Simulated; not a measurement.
# The 2H-WSeTe bilayer (2H stacking) between two gates

Aim: screening and gap of the neutral 2H-WSeTe bilayer (2H stacking) between oppositely charged gates.

Calculated with an electronic-structure code; plane-wave DFT, PBE-D3(BJ), built-in PAW.

This is a report of a sequence of runs, with most program output left out.

## Step 1: The starting structure

The cell holds 6 atoms: 2 Te, 2 W and 2 Se. Its edges and angles: a = 3.435 Å, b = 3.435 Å, c = 52.815 Å, α = 90.0°, β = 90.0°, γ = 120.0°. Regions: layer 1: 2H-WSeTe, 3 atoms (1 Te, 1 W and 1 Se); layer 2: 2H-WSeTe, 3 atoms (1 Te, 1 W and 1 Se). Vacuum lies along c.

## Step 2: Relaxation

The starting cell is a guess, so the in-plane lattice and the atoms are relaxed first, with the slab cut off from its images along the normal.

Input file input.yaml:

```yaml
crystal:
  lattice:
    - [3.435, 0.0, 0.0]
    - [-1.7175, 2.974797262, 0.0]
    - [0.0, 0.0, 52.81509351]
  atoms:
    - { symbol: Te, position: [0.3333333333, 0.6666666667, 0.3966669111] }
    - { symbol: W, position: [0.0, 0.0, 0.4356317798] }
    - { symbol: Se, position: [0.3333333333, 0.6666666667, 0.4697056297] }
    - { symbol: Te, position: [0.0, 0.0, 0.5302943703] }
    - { symbol: W, position: [0.3333333333, 0.6666666667, 0.5692592391] }
    - { symbol: Se, position: [0.0, 0.0, 0.6033330889] }
  periodic: [true, true, false]
kpoints:
  mp_grid: { grid: [12, 12, 1] }
hamiltonian:
  xc: pbe
  dispersion: d3bj
scf:
  occupations: { method: fermi_dirac, width: 0.05 }
  convergence: { dr2_threshold: 1.0e-09 }
relax:
  f_tol: 0.004
  max_steps: 90
  cell: {}
output:
  write_potential: true
  write_density: true
  volumetric_format: npy
```

Command:

```console
$ dft run input.yaml --threads 4 --pin off --max-ram 8192MiB --backend cpu --events-out ev --progress --plain --runs-dir out
```

It took 2 min on 4 threads of Intel Xeon Platinum 8375C at 2.90GHz (Ice Lake), shared host; peak memory 1.3 GiB.

The steps of the relaxation:

```
step  energy less that of the first step (eV)  largest force component (eV/Å)  volume (Å³)
   1                                   0.0000                          2.3602       539.69
   2                                  -0.9124                          0.3911       530.15
   3                                  -0.9610                          0.0872       523.17
   4                                  -0.9609                          0.0451       526.02
   5                                  -0.9647                          0.0054       526.03
   6                                  -0.9647                          0.0059       526.23
   7                                  -0.9647                          0.0001       526.12
  8*                                  -0.9640                          0.0001       526.12
```

Relaxation steps marked * repeat the geometry before them on a plane-wave basis chosen anew for their cell, so energy and pressure can jump there.

Forces are held to the 6 operations that the run works with; a distortion that breaks them can't arise in this run.

```
cell as run  before  after  change
      a (Å)   3.435  3.392  -1.3 %
      b (Å)   3.435  3.392  -1.3 %
```

The atoms that moved most (Å, along periodic axes as changes of fractional coordinates times the final cell, across vacuum about the mean position):

```
atom     dx     dy      dz  length
 Te1  0.000  0.000   0.384   0.384
 Se6  0.000  0.000  -0.380   0.380
  W5  0.000  0.000  -0.213   0.213
  W2  0.000  0.000   0.207   0.207
 Se3  0.000  0.000   0.040   0.040
 Te4  0.000  0.000  -0.037   0.037
```

The relaxed structure:

```cif
data_structure
_symmetry_space_group_name_H-M 'P 1'
_symmetry_Int_Tables_number 1
_cell_length_a 3.3915
_cell_length_b 3.3915
_cell_length_c 52.8151
_cell_angle_alpha 90.000
_cell_angle_beta 90.000
_cell_angle_gamma 120.000
_cell_volume 526.12
loop_
_atom_site_label
_atom_site_type_symbol
_atom_site_fract_x
_atom_site_fract_y
_atom_site_fract_z
_atom_site_occupancy
Te1 Te 0.33333 0.66667 0.40393 1
W2 W 0.00000 0.00000 0.43955 1
Se3 Se 0.33333 0.66667 0.47046 1
Te4 Te 0.00000 0.00000 0.52958 1
W5 W 0.33333 0.66667 0.56523 1
Se6 Se 0.00000 0.00000 0.59614 1
```

The lattice constant a goes from 3.435 to 3.392 Å.

## Step 3: Gated layer, displacement field 0, start network

The slab is cut off from its images along the normal. Two sheets of opposite charge stand for the gates, so the stack stays neutral in a displacement field; barriers ahead of the sheets keep electrons from leaking to them. The uncharged case sets the zero.

The cell differs from the one that the last finished run ended in (c 52.815 → 51.052 Å).

Input file input.yaml:

```yaml
crystal:
  lattice:
    - [3.3915397778, 0.0, 0.0]
    - [-1.6957698889, 2.9371596055, 0.0]
    - [0.0, 0.0, 51.0517994257]
  atoms:
    - { symbol: Te, position: [0.3333333333, 0.6666666667, 0.4005735396] }
    - { symbol: W, position: [0.0, 0.0, 0.4374206305] }
    - { symbol: Se, position: [0.3333333333, 0.6666666667, 0.469397503] }
    - { symbol: Te, position: [0.0, 0.0, 0.5305688091] }
    - { symbol: W, position: [0.3333333333, 0.6666666667, 0.567448817] }
    - { symbol: Se, position: [0.0, 0.0, 0.5994264604] }
  periodic: [true, true, false]
  symmetry: { detect: true }
kpoints:
  mp_grid: { grid: [24, 24, 1] }
  band_path:
    path: [[0, 0, 0], [0.5, 0, 0], [0.33333333, 0.33333333, 0], [0, 0, 0]]
    npoints: 16
hamiltonian:
  xc: pbe
  dispersion: d3bj
scf:
  occupations: { method: fermi_dirac, width: 0.02585 }
  convergence: { dr2_threshold: 1.0e-10 }
output:
  forces: true
  eigenvalues: true
  dos: { projected: true, e_range: [-3, 3], de: 0.01 }
  write_potential: true
  write_density: true
  volumetric_format: npy
  elf: true
external_charges:
  - { charge: 0, barrier: 10, axis: 3, height: 34.102, sigma: 0.25 }
  - { charge: 0, barrier: 10, axis: 3, height: 16.95, sigma: 0.25 }
```

Run time: 77 s. Hardware: 4 threads; peak memory 2 GiB; 5 min of CPU time.

This step gave:

```
gap along the path                                                                  : 0.8399 eV
smallest direct gap along the path                                                  : 0.9414 eV
gap, the smaller of path and mesh                                                   : 0.8399 eV
potential beyond the upper barrier and gate, less the barrier, from the Fermi level : 4.826 eV
```

Running mean over a fixed 2.7 Å (it still follows the layers) of the planar mean; beyond a gate it holds the 10 eV model barrier. Electron's electrostatic potential energy less the Fermi level against z:

z (Å), electron's electrostatic potential energy less the Fermi level (eV) and a bar from the least value:
```
        4       13.5 ############################
        6       13.5 ############################
        8       13.5 ############################
       10       13.5 ############################
       12       13.5 ############################
       14       13.5 ############################
       16       12.0 ###########################
       18        4.3 #################
       20       -2.1 #########
       22       -9.5 
       24       -4.4 ######
       26       -0.2 ###########
       28       -7.3 ###
       30       -7.8 ##
       32        2.0 ##############
       34        9.4 #######################
       36       14.8 ##############################
       38       14.8 ##############################
       40       14.8 ##############################
       42       14.8 ##############################
       44       14.8 ##############################
       46       14.8 ##############################
```

The density of states has structure finer than the step of the table below, so its rows give means over 0.2 eV, whole bins alone (the curve runs from -3 to 2.41 eV). Peaks (eV: height): -2.43: 14.2, -1.44: 9.00, -0.88: 12.3, 1.35: 11.9, 1.51: 10.5, 1.86: 11.6, 2.04: 11.9.

The density of states by energy, zero at the Fermi level of the run, which the smearing sets inside the gap; means over each step:

```
energy (eV)  density of states (states/eV a cell)
       -2.8                                  4.51
       -2.6                                  4.58
       -2.4                                  8.05
       -2.2                                  4.37
       -2.0                                  5.60
       -1.8                                  3.98
       -1.6                                  4.41
       -1.4                                  6.72
       -1.2                                  2.72
       -1.0                                  3.22
       -0.8                                  5.38
       -0.6                                  1.92
       -0.4                                 0.364
       -0.2                                     0
        0.0                                     0
        0.2                                     0
        0.4                                 0.394
        0.6                                  2.16
        0.8                                  3.42
        1.0                                  2.30
        1.2                                  5.48
        1.4                                  8.73
        1.6                                  4.27
        1.8                                  6.74
        2.0                                  7.96
        2.2                                  4.91
```

Projected DOS per atom over height of the atomic layer and energy from the Fermi level. Layers: Te W Se Te W Se from below.

Ten even steps from '_' (0.00 states/eV) to '@' (3.94 states/eV), each cell a mean:
```
__--....++::
__::__..##..
..==::..##..
..++..__::__
::@@....==__
__--____..__
..==________
..--________
____________
____________
____________
____________
________--__
______::**::
__::____..__
::**::..--__
__::__..::..
..--__::..::
::--__::....
::::..--==--
::..::......
--::--..::..
```
Columns: height of the atomic layer (Å) from 20.4 to 30.6 (not evenly spaced); rows upwards: energy from the Fermi level (eV) from -2.98 to 2.42.

The electronic bands at the labelled points (eV, zero at the Fermi level of the run, which the smearing sets inside the gap):

```
  point  band 43  band 44  band 45  band 46  band 47  band 48  band 49  band 50
      Γ    -1.16    -1.16    -0.96    -0.45     1.91     1.91     2.55     2.55
halfway    -1.99    -1.68    -1.41    -1.19     0.79     1.38     1.44     2.02
      M    -1.93    -1.50    -1.31    -0.89     1.26     1.33     1.84     2.00
halfway    -2.86    -2.38    -1.24    -0.64     1.00     1.54     1.68     1.91
      K    -3.02    -2.46    -0.99    -0.41     0.53     1.11     1.26     2.09
halfway    -2.14    -1.68    -1.46    -0.87     0.49     1.07     1.31     1.73
      Γ    -1.16    -1.16    -0.96    -0.45     1.91     1.91     2.55     2.55
```

ELF in the ca plane at fractional y = 0.667, with atoms of Te and Se and W within 0.2 Å of it. It is the smooth field of the valence electrons, not physical close to the nuclei.

Values, 5 rows by 16 columns, each cell a mean:
```
0.00 0.00 0.00 0.03 0.17 0.34 0.25 0.25 0.25 0.18 0.19 0.60 0.50 0.40 0.43 0.68
0.00 0.00 0.01 0.17 0.49 0.49 0.40 0.23 0.51 0.51 0.18 0.53 0.53 0.32 0.34 0.62
0.00 0.00 0.07 0.56 0.70 0.22 0.43 0.31 0.61 0.73 0.35 0.18 0.34 0.50 0.48 0.29
0.00 0.00 0.09 0.63 0.67 0.10 0.37 0.31 0.52 0.66 0.41 0.11 0.27 0.49 0.49 0.23
0.00 0.00 0.03 0.33 0.66 0.46 0.47 0.26 0.64 0.70 0.23 0.41 0.49 0.35 0.35 0.51
```
Columns run along c (16.0 Å, from fractional 0.30 to 0.61 of the cell), rows up along a (3.4 Å). Atoms in or near the plane, at fractional coordinates: Te at (0.40, 0.33), Se at (0.47, 0.33), W at (0.57, 0.33).

Electrostatic potential energy in the ca plane at fractional y = 0.667, with atoms of Te and Se and W within 0.2 Å of it. With pseudopotentials it is smooth inside the atoms' cores, unlike the true potential.

Values in eV, 5 rows by 16 columns, each cell a mean:
```
  9   9   9   6  -1  -1  -3  -5 -12 -15  -4  -2  -2 -15 -11  -4
  9   9   9   6  -1  -1  -8 -13  -9 -11  -9  -4  -2 -10  -9 -12
  9   9   9   6  -1  -2 -13  -7 -10  -9 -21 -15  -1  -3 -10 -30
  9   9   9   6  -1  -3 -10   1 -11 -10 -17 -16  -1  -2 -11 -30
  9   9   9   6  -1  -2 -13 -17  -9  -9 -16  -9  -2  -7  -8 -21
```
Columns run along c (16.0 Å, from fractional 0.26 to 0.58 of the cell; values clipped at the 3rd and 97th percentile), rows up along a (3.4 Å). Atoms in or near the plane, at fractional coordinates: Te at (0.40, 0.33), Se at (0.47, 0.33), W at (0.57, 0.33).

Valence density in the ca plane at fractional y = 0.667, with atoms of Te and Se and W within 0.2 Å of it. It is the smooth field of the valence electrons, not physical close to the nuclei.

Values in e/Å³, 5 rows by 16 columns, each cell a mean:
```
 0  0  0  0  0  0  0  0  0  0  0  0  0  0  0  0
 0  0  0  0  0  0  0  0  0  0  0  0  0  0  0  0
 0  0  0  0  0  0  2  5  0  0  7  1  0  0  0  3
 0  0  0  0  0  0  3  8  0  0 14  3  0  0  0  4
 0  0  0  0  0  0  1  1  0  0  1  0  0  0  0  1
```
Columns run along c (16.0 Å, from fractional 0.26 to 0.58 of the cell), rows up along a (3.4 Å). Atoms in or near the plane, at fractional coordinates: Te at (0.40, 0.33), Se at (0.47, 0.33), W at (0.57, 0.33).

The gap, the smaller of path and mesh, is 0.840 eV.

## Step 4: Gated layer, displacement field 0.905 V/nm

input.yaml, as its differences from that of step 3:

```diff
@@ -28,3 +28,2 @@
   eigenvalues: true
-  dos: { projected: true, e_range: [-3, 3], de: 0.01 }
   write_potential: true
@@ -32,5 +31,6 @@
   volumetric_format: npy
-  elf: true
 external_charges:
   - { charge: 0, barrier: 10, axis: 3, height: 34.102, sigma: 0.25 }
+  - { charge: -0.004981, axis: 3, height: 35.602, sigma: 0.5 }
   - { charge: 0, barrier: 10, axis: 3, height: 16.95, sigma: 0.25 }
+  - { charge: 0.004981, axis: 3, height: 15.45, sigma: 0.5 }
```

It took 76 s on 4 threads; peak memory 1.7 GiB; 5 min of CPU time.

This step gave:

```yaml
gap_along_the_path: 0.7848 eV
smallest_direct_gap_along_the_path: 0.8830 eV
gap_the_smaller_of_path_and_mesh: 0.7848 eV
potential_beyond_the_upper_barrier_and_gate_less_the_barrier_from_the_fermi_level: 5.214 eV
```

The electronic bands at the labelled points (eV, zero at the Fermi level of the run, which the smearing sets inside the gap):

```
  point  band 43  band 44  band 45  band 46  band 47  band 48  band 49  band 50
      Γ    -1.13    -1.13    -0.95    -0.43     1.89     1.89     2.58     2.58
halfway    -2.03    -1.69    -1.38    -1.15     0.75     1.39     1.41     2.02
      M    -1.95    -1.53    -1.28    -0.86     1.23     1.29     1.87     2.01
halfway    -2.84    -2.35    -1.27    -0.61     0.97     1.55     1.66     1.91
      K    -3.04    -2.43    -1.02    -0.38     0.50     1.15     1.24     2.11
halfway    -2.11    -1.66    -1.49    -0.84     0.46     1.08     1.28     1.73
      Γ    -1.13    -1.13    -0.95    -0.43     1.89     1.89     2.58     2.58
```

The gap, the smaller of path and mesh, is 0.785 eV.

## Step 5: Gated layer, displacement field 1.81 V/nm

input.yaml, as its differences from that of step 4:

```diff
@@ -33,4 +33,4 @@
   - { charge: 0, barrier: 10, axis: 3, height: 34.102, sigma: 0.25 }
-  - { charge: -0.004981, axis: 3, height: 35.602, sigma: 0.5 }
+  - { charge: -0.009961, axis: 3, height: 35.602, sigma: 0.5 }
   - { charge: 0, barrier: 10, axis: 3, height: 16.95, sigma: 0.25 }
-  - { charge: 0.004981, axis: 3, height: 15.45, sigma: 0.5 }
+  - { charge: 0.009961, axis: 3, height: 15.45, sigma: 0.5 }
```

The job ended after 76 s (4 threads; peak memory 1.8 GiB).

The gap, the smaller of path and mesh, is 0.729 eV.

## Step 6: Gated layer, displacement field 2.71 V/nm

input.yaml, as its differences from that of step 5:

```diff
@@ -33,4 +33,4 @@
   - { charge: 0, barrier: 10, axis: 3, height: 34.102, sigma: 0.25 }
-  - { charge: -0.009961, axis: 3, height: 35.602, sigma: 0.5 }
+  - { charge: -0.014942, axis: 3, height: 35.602, sigma: 0.5 }
   - { charge: 0, barrier: 10, axis: 3, height: 16.95, sigma: 0.25 }
-  - { charge: 0.009961, axis: 3, height: 15.45, sigma: 0.5 }
+  - { charge: 0.014942, axis: 3, height: 15.45, sigma: 0.5 }
```

Wall time 86 s (4 threads); peak memory 1.8 GiB.

Electronic bands along the path, in eV, zero at the Fermi level of the run, which the smearing sets inside the gap:

```
  point  band 43  band 44  band 45  band 46  band 47  band 48  band 49  band 50
      Γ    -1.06    -1.06    -0.94    -0.39     1.83     1.83     2.65     2.65
halfway    -2.03    -1.70    -1.33    -1.08     0.69     1.36     1.42     2.01
      M    -2.00    -1.59    -1.21    -0.80     1.17     1.23     1.93     2.04
halfway    -2.79    -2.30    -1.33    -0.55     0.91     1.54     1.64     1.90
      K    -3.08    -2.37    -1.08    -0.33     0.44     1.19     1.21     2.16
halfway    -2.05    -1.61    -1.54    -0.77     0.41     1.10     1.22     1.73
      Γ    -1.06    -1.06    -0.94    -0.39     1.83     1.83     2.65     2.65
```

The gap, the smaller of path and mesh, is 0.673 eV.

## Step 7: Gated layer, displacement field 3.62 V/nm

input.yaml, as its differences from that of step 6:

```diff
@@ -28,2 +28,3 @@
   eigenvalues: true
+  dos: { projected: true, e_range: [-3, 3], de: 0.01 }
   write_potential: true
@@ -31,6 +32,7 @@
   volumetric_format: npy
+  elf: true
 external_charges:
   - { charge: 0, barrier: 10, axis: 3, height: 34.102, sigma: 0.25 }
-  - { charge: -0.014942, axis: 3, height: 35.602, sigma: 0.5 }
+  - { charge: -0.019923, axis: 3, height: 35.602, sigma: 0.5 }
   - { charge: 0, barrier: 10, axis: 3, height: 16.95, sigma: 0.25 }
-  - { charge: 0.014942, axis: 3, height: 15.45, sigma: 0.5 }
+  - { charge: 0.019923, axis: 3, height: 15.45, sigma: 0.5 }
```

The job ended after 81 s (4 threads; peak memory 2 GiB).

The gap, the smaller of path and mesh, is 0.616 eV.

## Step 8: Gated layer, displacement field -1.81 V/nm

input.yaml, as its differences from that of step 7:

```diff
@@ -35,4 +35,4 @@
   - { charge: 0, barrier: 10, axis: 3, height: 34.102, sigma: 0.25 }
-  - { charge: -0.019923, axis: 3, height: 35.602, sigma: 0.5 }
+  - { charge: 0.009961, axis: 3, height: 35.602, sigma: 0.5 }
   - { charge: 0, barrier: 10, axis: 3, height: 16.95, sigma: 0.25 }
-  - { charge: 0.019923, axis: 3, height: 15.45, sigma: 0.5 }
+  - { charge: -0.009961, axis: 3, height: 15.45, sigma: 0.5 }
```

Wall time 78 s (4 threads); peak memory 2 GiB.

The density of states has structure finer than the step of the table below, so its rows give means over 0.2 eV, whole bins alone (the curve runs from -3 to 2.47 eV). Peaks (eV: height): -2.95: 13.6, -2.46: 14.9, 1.39: 16.5, 1.92: 11.5, 1.99: 12.3, 2.26: 11.0, 2.31: 11.5.

Density of states against energy, zero at the Fermi level of the run, which the smearing sets inside the gap; means over each step:

```
energy (eV)  density of states (states/eV a cell)
       -2.8                                  4.94
       -2.6                                  4.88
       -2.4                                  7.91
       -2.2                                  4.15
       -2.0                                  6.18
       -1.8                                  3.75
       -1.6                                  4.15
       -1.4                                  6.10
       -1.2                                  3.50
       -1.0                                  5.52
       -0.8                                  3.48
       -0.6                                  1.39
       -0.4                                 0.102
       -0.2                                     0
        0.0                                     0
        0.2                                     0
        0.4                                0.0714
        0.6                                  1.78
        0.8                                  3.40
        1.0                                  2.79
        1.2                                  5.15
        1.4                                  8.53
        1.6                                  5.00
        1.8                                  7.74
        2.0                                  8.02
        2.2                                  5.43
```

The gap, the smaller of path and mesh, is 0.946 eV.

(Part 1 of 2 ends here.)

[Logs are printed without paths, hosts, clocks, repeated set-up lines and the standing remarks that a program may print on its own settings, such as how far it seeks lower states.]

[Hosts, paths, dates, database ids (printed as entryN), source tags and the programs' standing remarks are cut or masked in the printed files.]

[Maps of the electrostatic potential energy from the program leave out the sawtooth potential of an applied field or a dipole correction, so their vacuum need not be flat; planar profiles and work functions include it.]
